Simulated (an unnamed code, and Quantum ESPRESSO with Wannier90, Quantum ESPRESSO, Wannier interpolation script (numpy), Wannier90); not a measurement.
**free-standing triangular Re monolayer, spacing 2.74 A: Hall conductivities by two programs**

The same cell of free-standing triangular Re monolayer, spacing 2.74 A goes through two programs. Which numbers are robust?

Method: PBE, plane waves, spinors with spin–orbit coupling; Wannier interpolation, in the unnamed code, and Quantum ESPRESSO with Wannier90.

Most raw output is cut from this account.

**1. Starting point**

The cell holds 1 atom: 1 Re. Its edges and angles: a = 2.740 Å, b = 2.740 Å, c = 14.000 Å, α = 90.0°, β = 90.0°, γ = 120.0°. model lattice. Vacuum lies along c.

 

**2. Self-consistent run, the unnamed code**

Without spin–orbit coupling the anomalous Hall conductivity of a collinear magnet vanishes, so the run uses two-component states. It also sets the energy scale for the windows of the Wannier step. With the coupling on, the direction of the moments lowers the symmetry and decides which components may be finite. A path through the zone is solved too, as a test for the model.

Starting order: parallel moments, majority spin along (0.00, 0.00, 1.00).

input.yaml

```yaml
crystal:
  lattice:
    - [2.74, 0.0, 0.0]
    - [-1.37, 2.37291, 0.0]
    - [0.0, 0.0, 14.0]
  atoms:
    - { symbol: Re, position: [0.0, 0.0, 0.5], spin: 1.0, spin_axis: [0.0, 0.0, 1.0] }
kpoints:
  mp_grid: { grid: [9, 9, 1] }
  band_path:
    path:
      - [0.0, 0.0, 0.0]
      - [0.4999999689, 4.15e-08, 0.0]
      - [0.3333333126, 0.3333333955, 0.0]
      - [0.0, 0.0, 0.0]
    npoints: 15
scf:
  occupations: { method: fermi_dirac, width: 0.05 }
  n_extra_bands: 13
  max_iter: 120
hamiltonian:
  xc: pbe
  pseudopotentials: { kind: nc_fr }
magnetization:
  noncollinear: true
  spin_orbit: true
basis:
  ecutwfc: 780.0
output:
  write_bands: true
  eigenvalues: true
checkpoint:
  write: ck
```

The run is started by

```sh
$ dft run input.yaml --threads 2 --pin off --max-ram 6144MiB --backend cpu --events-out ev --progress --plain --runs-dir out
```

The job ended after 28 s (2 threads of Arm Neoverse V2, shared host; peak memory 0.58 GiB).

Read from the output:

```yaml
fermi_energy: -0.7442 eV
magnetization: 0.3726 μB
```

The largest moment ends at 0.22 μB, far under the largest typed one.

The cutoff lies under the one recommended for these potentials, to save time; total energies need not be converged at it.

**3. The Wannier set**

The dense sums are done on a tight-binding model made from this coarse mesh. The frozen window covers the Fermi energy, where the model has to be best; the outer window reaches high to give the trial orbitals states to project on.

Trial orbitals: Re 6s, Re 6p and Re 5d (18 spinor functions). The windows are counted from the Fermi energy of the run before: outer to 38.0 eV above it, frozen to 3.0 eV.

input.yaml, the sections that differ from step 2:

```yaml
kpoints:
  mp_grid: { grid: [9, 9, 1] }
checkpoint:
  read: ck
  post_process_only: true
output:
  wannier:
    kmesh: [6, 6, 1]
    projections:
      - { species: Re, l: s, shell: 6 }
      - { species: Re, l: p, shell: 6 }
      - { species: Re, l: d, shell: 5 }
    seedname: w
    disentanglement:
      window: [-7.67, 37.26]
      frozen_window: [-7.67, 2.26]
      conv_tol: 1.0e-07
      mix: 0.5
    minimise: true
    conv_tol: 1.0e-05
    max_iter: 1500
    write_tb: true
    ahc: { kmesh: [18, 18, 1], sigma_tolerance_s_per_cm: 10.0 }
# crystal, scf, hamiltonian, magnetization, basis: as in step 2
```

Run time: 98 s. Hardware: 2 threads; peak memory 0.96 GiB.

Read from the output:

- gauge-invariant spread: 17.26 Å²
- total spread: 21.48 Å²
- line searches of the spread: 53
- subspace iterations: 369
- mean miss of frozen states between mesh points: 0.01124 eV

The run warns that some states missed the solver's threshold; the test on the path below shows whether that reached the model.

**4. Interpolation on dense meshes**

Now the model is summed over the zone. Several meshes show the convergence; the finer ones use the symmetry of the state to skip equivalent points.

A script picks the subspace from the projections, lowers the spread by a short descent, and takes spin and orbital operators from the orthonormalised projections. Pairs of states closer than 0.02 eV are damped in the spin and orbital sums (the key broadening serves the optics alone). Meshes are rounded to multiples of the Wannier mesh, and the results are averaged over the point group, which imposes its zeros and equalities. The tops of the windows are set anew from the energies on the Wannier mesh. The key l_leaves_out drops the listed p shells from the orbital operator. The cell holds 14.0 Å along the normal, vacuum included. Logs give S/cm of that cell; tables and results give the sheet's conductance, and components with a current or field along the normal have no meaning. The axis is that of the majority spin, which the programs print as a positive magnetization.

berry.in

```
seed = w
model = projections
fermi_energy = -0.74421
temperature = 200
threads = 2
electrons = 7
moments = 0.000 -0.000 0.220
meshes = 66 66 1  150 150 1  222 222 1
reduce_mesh = true
outer_window = -7.67 37.01
frozen_window = -7.67 2.26
subspace_iterations = 15
spread_steps = 150
start = atomic
l_leaves_out = 2  # p shells of the metals
broadening = 0.05
plane = -0.5 -0.5 -0.0  1 0 0  0 1 0
plane_points = 61
node_window = 0.2
node_mesh = 14
tight_binding_limit = true
bands_file = bands.tsv
path = 0 0 0  0.49999997 4.15e-08 0  0.33333331 0.3333334 0  0 0 0
check_window = 1.5
```

The run is started by

```sh
$ python berry.py berry.in
```

The job ended after 9 s (2 threads; peak memory 0.35 GiB).

Counting electrons on the dense mesh moves the Fermi energy by +56 meV from the typed one; the mesh and smearing of the self-consistent run and the miss of the model all enter. All sums of the script use the moved value.

The model follows the run's bands within 1.5 eV of the Fermi energy to 16 meV r.m.s. and 84 meV at worst, inside the 50 and 400 meV that were set as limits.

On the meshes from coarse to fine the Hall conductance at 200 K reads -0.284, -0.341 and -0.366 e²/h. The last step changes it by about 7 %.

On the meshes from coarse to fine the spin Hall component z:xy at 200 K reads 0.741, 0.730 and 0.731 (hbar/e) e²/h. The last step changes it by under 1 %, so at the Fermi energy the sum has settled for this model.

T = 200 K, mesh [222, 222, 1]. Table of anomalous Hall conductivity, xy by shift of the Fermi energy, zero at the neutral filling:

| shift of the Fermi energy (eV) | anomalous Hall conductivity, xy (e²/h) |
| --- | --- |
| -1.50 | 1.36 |
| -1.40 | 0.859 |
| -1.35 | -0.013 |
| -1.25 | 0.426 |
| -1.20 | 0.424 |
| -1.10 | -0.04 |
| -1.00 | -0.166 |
| -0.95 | -0.207 |
| -0.85 | -0.589 |
| -0.75 | -0.701 |
| -0.70 | -0.456 |
| -0.60 | -0.185 |
| -0.55 | -0.197 |
| -0.45 | -0.324 |
| -0.35 | -0.606 |
| -0.30 | -0.705 |
| -0.20 | -0.259 |
| -0.10 | -1.48 |
| -0.05 | -1.68 |
| 0.00 | -0.366 |
| 0.05 | 0.464 |
| 0.10 | 0.916 |
| 0.20 | 1.48 |
| 0.30 | 2.15 |
| 0.35 | 2.42 |
| 0.45 | 2.15 |
| 0.55 | 1.25 |
| 0.60 | 0.853 |
| 0.70 | 0.415 |
| 0.75 | 0.217 |
| 0.85 | -0.253 |
| 0.95 | -0.596 |
| 1.00 | -0.424 |
| 1.10 | -0.328 |
| 1.20 | -0.469 |
| 1.25 | -0.695 |
| 1.35 | -1.18 |
| 1.40 | -0.111 |
| 1.50 | 3.01 |

T = 200 K, mesh [222, 222, 1]. Spin Hall conductivity, z:xy against shift of the Fermi energy, zero at the neutral filling:

| shift of the Fermi energy (eV) | spin Hall conductivity, z:xy ((hbar/e) e²/h) |
| --- | --- |
| -1.50 | -0.746 |
| -1.35 | -1.41 |
| -1.20 | -1.37 |
| -1.05 | -1.28 |
| -0.95 | -1.13 |
| -0.80 | -1.02 |
| -0.65 | -0.989 |
| -0.50 | -0.817 |
| -0.35 | -0.413 |
| -0.20 | 0.331 |
| -0.05 | 0.782 |
| 0.00 | 0.731 |
| 0.05 | 0.69 |
| 0.20 | 0.837 |
| 0.35 | 1.10 |
| 0.50 | 0.732 |
| 0.65 | 0.282 |
| 0.80 | -0.194 |
| 0.95 | -0.837 |
| 1.05 | -0.736 |
| 1.20 | -0.709 |
| 1.35 | -0.991 |
| 1.50 | -0.808 |

**5. SCF on spinors, Quantum ESPRESSO**

The second program starts from the same cell and the same pattern of moments (typed as fractions of the valence charge, somewhat larger).

Starting order: parallel moments, majority spin along (0.00, 0.00, 1.00).

scf.in

```
&control
  calculation = 'scf', prefix = 'w', outdir = './tmp', pseudo_dir = './pseudo'
/
&system
  ibrav = 0, nat = 1, ntyp = 1
  ecutwfc = 61
  occupations = 'smearing', smearing = 'fd', degauss = 0.003675
  nbnd = 29
  noncolin = .true., lspinorb = .true.
  starting_magnetization(1) = 0.100, angle1(1) = 0.0000, angle2(1) = 0.0000
/
&electrons
  conv_thr = 1e-09, mixing_beta = 0.4, mixing_mode = 'plain', electron_maxstep = 100
/
CELL_PARAMETERS angstrom
 2.74000000 0.00000000 0.00000000
 -1.37000000 2.37291000 0.00000000
 0.00000000 0.00000000 14.00000000
ATOMIC_SPECIES
 Re 1.0 Re.upf
ATOMIC_POSITIONS crystal
 Re 0.00000000 0.00000000 0.50000000
K_POINTS automatic
 9 9 1 0 0 0
```

The run is started by

```sh
$ OMP_NUM_THREADS=1 mpirun -n 2 pw.x -nk 2 -in scf.in > scf.out
```

This step gave:

| Item | Value |
| --- | --- |
| Fermi energy | -0.7425 eV |
| magnetization | 0, 0, 0.37 μB |
| absolute magnetization | 0.38 μB |

The largest moment ends at 0.25 μB, far under the largest typed one.

**6. States on the Wannier mesh**

This interface needs every point of a uniform mesh, without symmetry, and many empty states for the outer window.

nscf.in

```
&control
  calculation = 'nscf', prefix = 'w', outdir = './tmp', pseudo_dir = './pseudo', verbosity = 'low'
/
&system
  ibrav = 0, nat = 1, ntyp = 1
  ecutwfc = 61
  occupations = 'smearing', smearing = 'fd', degauss = 0.003675
  nbnd = 89
  noncolin = .true., lspinorb = .true.
  starting_magnetization(1) = 0.100, angle1(1) = 0.0000, angle2(1) = 0.0000
  nosym = .true., noinv = .true.
/
&electrons
  conv_thr = 1e-09, mixing_beta = 0.4, mixing_mode = 'plain', electron_maxstep = 100, diago_full_acc = .true.
/
CELL_PARAMETERS angstrom
 2.74000000 0.00000000 0.00000000
 -1.37000000 2.37291000 0.00000000
 0.00000000 0.00000000 14.00000000
ATOMIC_SPECIES
 Re 1.0 Re.upf
ATOMIC_POSITIONS crystal
 Re 0.00000000 0.00000000 0.50000000
K_POINTS crystal
36
 0.0000000000 0.0000000000 0.0000000000 0.02777778
 0.0000000000 0.1666666667 0.0000000000 0.02777778
 0.0000000000 0.3333333333 0.0000000000 0.02777778
 ... (the rest of the uniform mesh)
```

The run is started by

```sh
$ OMP_NUM_THREADS=1 mpirun -n 2 pw.x -nk 2 -in nscf.in > nscf.out
```

**7. Overlaps, projections and spin matrices**

Overlaps between neighbouring points give spreads and the position operator; the spin matrices serve the spin current.

pw2wan.in

```
&inputpp
  outdir = './tmp', prefix = 'w', seedname = 'w'
  write_mmn = .true., write_amn = .true., write_spn = .true., spn_formatted = .true.
/
```

The run is started by

```sh
$ OMP_NUM_THREADS=1 mpirun -n 2 pw2wannier90.x -in pw2wan.in > pw2wannier90.out
```

**8. Wannier90**

The subspace is chosen for smoothness across the zone with the frozen states kept; with no localisation steps the functions are the projections of the trial orbitals on that subspace.

w.win

```
num_wann = 18
num_bands = 81
exclude_bands = 1-8
dis_win_max = 30.6
dis_froz_max = 2.26
dis_num_iter = 100
dis_conv_tol = 1e-7
dis_mix_ratio = 0.8
num_iter = 0
conv_tol = 1e-6
conv_window = 4
num_print_cycles = 50
guiding_centres = true
spinors = true
spn_formatted = true
write_u_matrices = true
begin projections
f=0.000000,0.000000,0.500000:s;p;d
end projections
begin unit_cell_cart
ang
 2.74000000 0.00000000 0.00000000
 -1.37000000 2.37291000 0.00000000
 0.00000000 0.00000000 14.00000000
end unit_cell_cart
begin atoms_frac
Re 0.00000000 0.00000000 0.50000000
end atoms_frac
mp_grid = 6 6 1
begin kpoints
 0.0000000000 0.0000000000 0.0000000000
 0.0000000000 0.1666666667 0.0000000000
 0.0000000000 0.3333333333 0.0000000000
 ... (the rest of the uniform mesh)
end kpoints
```

The run is started by

```sh
$ OMP_NUM_THREADS=1 mpirun -n 2 wannier90.x w > wannier90.out
```

Wannier90's subspace iteration was stopped at its cap, which is common practice; the check of the interpolation is the first test of the model.

Read from the output:

* gauge-invariant spread: 18.59 Å²
* diagonal spread: 0.001145 Å²
* off-diagonal spread: 12.33 Å²
* total spread: 30.92 Å²

Interpolated by postw90 (geninterp) along a path through the zone, the model misses the run's bands near the Fermi energy by 21 meV r.m.s. (95 meV at most).

**9. Interpolation on dense meshes**

The same sums are made on Wannier90's model.

A script takes Wannier90's subspace and gauge as they are, with no iterations of its own, and reads the exact spin matrices. Pairs of states closer than 0.02 eV are damped in the spin and orbital sums (the key broadening serves the optics alone). Meshes are rounded to multiples of the Wannier mesh, and the results are averaged over the point group, which imposes its zeros and equalities. The key l_leaves_out drops the listed p shells from the orbital operator. The cell holds 14.0 Å along the normal, vacuum included. Logs give S/cm of that cell; tables and results give the sheet's conductance, and components with a current or field along the normal have no meaning. The axis is that of the majority spin, which the programs print as a positive magnetization.

berry.in

```
seed = w
model = wannier90
reduce_mesh = true
fermi_energy = -0.74251
temperature = 200
threads = 2
electrons = 7
moments = -0.000 0.000 0.248
meshes = 66 66 1  150 150 1  222 222 1
outer_window = -7.72 30.6
frozen_window = -7.72 2.26
l_leaves_out = 2  # p shells of the metals
broadening = 0.1
plane = -0.5 -0.5 -0.0  1 0 0  0 1 0
plane_points = 61
node_window = 0.2
node_mesh = 14
```

The run is started by

```sh
$ python berry.py berry.in
```

It took 5 s on 2 threads; peak memory 0.2 GiB.

Counting electrons on the dense mesh moves the Fermi energy by +54 meV from the typed one; the mesh and smearing of the self-consistent run and the miss of the model all enter. All sums of the script use the moved value.

The model follows the run's bands within 1.5 eV of the Fermi energy to 21 meV r.m.s. and 95 meV at worst, inside the 50 and 400 meV that were set as limits.

On the meshes from coarse to fine the Hall conductance at 200 K reads -0.306, -0.271 and -0.263 e²/h. The last step changes it by about 3 %.

On the meshes from coarse to fine the spin Hall component z:xy at 200 K reads 0.797, 0.799 and 0.793 (hbar/e) e²/h. The last step changes it by under 1 %, so at the Fermi energy the sum has settled for this model.

**10. Side by side**

Potentials: norm-conserving in the unnamed code, norm-conserving in Quantum ESPRESSO (the same PseudoDojo files). Cutoffs 780 and 829.9 eV, self-consistent meshes 9×9×1 and 9×9×1, smearing 0.05 and 0.05 eV.

| quantity | unnamed code | Quantum ESPRESSO |
| --- | --- | --- |
| Hall conductivity, xy (e²/h) | -0.366 | -0.263 |
| Nernst conductivity, xy (nA/K) | -4.246 | -3.483 |
| spin Hall conductivity ((hbar/e) e²/h) | 0.731 | 0.793 |
| miss along the path near the Fermi energy, r.m.s. (eV) | 0.01568 | 0.0208 |

The runs together. Anomalous Hall conductivity against shift of the Fermi energy, zero at the neutral filling:

| shift of the Fermi energy (eV) | unnamed code (e²/h) | Quantum ESPRESSO (e²/h) |
| --- | --- | --- |
| -1.50 | 1.36 | 1.55 |
| -1.40 | 0.859 | 0.818 |
| -1.30 | -0.373 | -0.28 |
| -1.20 | 0.424 | 0.364 |
| -1.10 | -0.04 | -0.185 |
| -1.00 | -0.166 | -0.175 |
| -0.90 | -0.426 | -0.453 |
| -0.80 | -0.679 | -0.704 |
| -0.65 | -0.239 | -0.304 |
| -0.55 | -0.197 | -0.227 |
| -0.45 | -0.324 | -0.331 |
| -0.35 | -0.606 | -0.609 |
| -0.25 | -0.673 | -0.704 |
| -0.15 | -0.742 | -0.852 |
| -0.05 | -1.68 | -1.44 |
| 0.00 | -0.366 | -0.262 |
| 0.05 | 0.464 | 0.46 |
| 0.15 | 1.21 | 1.22 |
| 0.25 | 1.79 | 1.88 |
| 0.35 | 2.42 | 2.43 |
| 0.45 | 2.15 | 1.86 |
| 0.55 | 1.25 | 0.897 |
| 0.65 | 0.615 | 0.267 |
| 0.80 | 0.026 | -0.139 |
| 0.90 | -0.573 | -0.673 |
| 1.00 | -0.424 | -0.619 |
| 1.10 | -0.328 | -0.396 |
| 1.20 | -0.469 | -0.514 |
| 1.30 | -1.10 | -1.09 |
| 1.40 | -0.111 | -0.331 |
| 1.50 | 3.01 | 2.94 |

**11. By hand**

The log gives -72.6 S/cm for a cell 14.00 Å high. A sheet's conductance is that value times the height: -72.6 S/cm × 14.00×10⁻⁸ cm = -1.017×10⁻⁵ S. One quantum is e²/h = 3.874×10⁻⁵ S, so the sheet carries -0.263 e²/h, whatever the vacuum.

**12. Results**

```
Hall conductivity, xy, unnamed           : -0.366 e²/h
Hall conductivity, xy, Quantum ESPRESSO  : -0.263 e²/h
spin Hall conductivity, unnamed          : 0.731 (hbar/e) e²/h
spin Hall conductivity, Quantum ESPRESSO : 0.793 (hbar/e) e²/h
```

In words: The Hall conductivities, -0.366 and -0.263, differ by 28 % of the larger, more than the last mesh step of either sum. The cause can lie in the models or in the self-consistent states themselves; these runs don't tell which. The spin Hall conductivities, 0.731 and 0.793, differ by 7.8 % of the larger. A shift of the Fermi energy by ±0.1 eV moves the largest component of the unnamed-code model between -1.68 and 0.916 e²/h, so doping, disorder or another functional can change it much. The curve is so steep there that the model's miss of 16 meV alone stands for about 0.34 e²/h. Leaving out the off-diagonal position elements (the tight-binding limit) moves the Hall vector by 18 %. Over the scan the two curves (xy) lie furthest apart at a shift of 0.50 eV (1.71 against 1.36), which is 12 % of the larger curve's peak. Both models are summed by one script on like meshes, so this tests the states and the Wannier functions, not the sum. The spin operators differ too: projected for the unnamed code, exact for Quantum ESPRESSO. The self-consistent runs give net moments of 0.37 and 0.37 μB a cell. In the results only the spin Hall component with the spin along the moments is given; where spin–orbit splittings are small, it also hangs on the damping of close pairs (0.02 eV here). Only the intrinsic part is computed; wherever there are carriers, scattering adds side-jump and skew parts of either sign. The moments ended far under the typed ones, so the state and its Hall response may hang strongly on the settings. The atoms were not relaxed.

[Logs and program files are shortened in this print: banners, set-up blocks, solver, clock and traceback lines can be left out without a mark of their own.]

[Logs are printed without paths, hosts, clocks, repeated set-up lines and the standing remarks that a program may print on its own settings, such as how far it seeks lower states.]

[Hosts, paths, dates, database ids (printed as entryN), source tags and the programs' standing remarks are cut or masked in the printed files.]

[Where a cell is said to come from a database of computed structures, the database is the Materials Project.]

[Lattice constants of own cells that a recipe calls measured were typed without a cited source.]

[This study's Quantum ESPRESSO runs used version 7.5.]
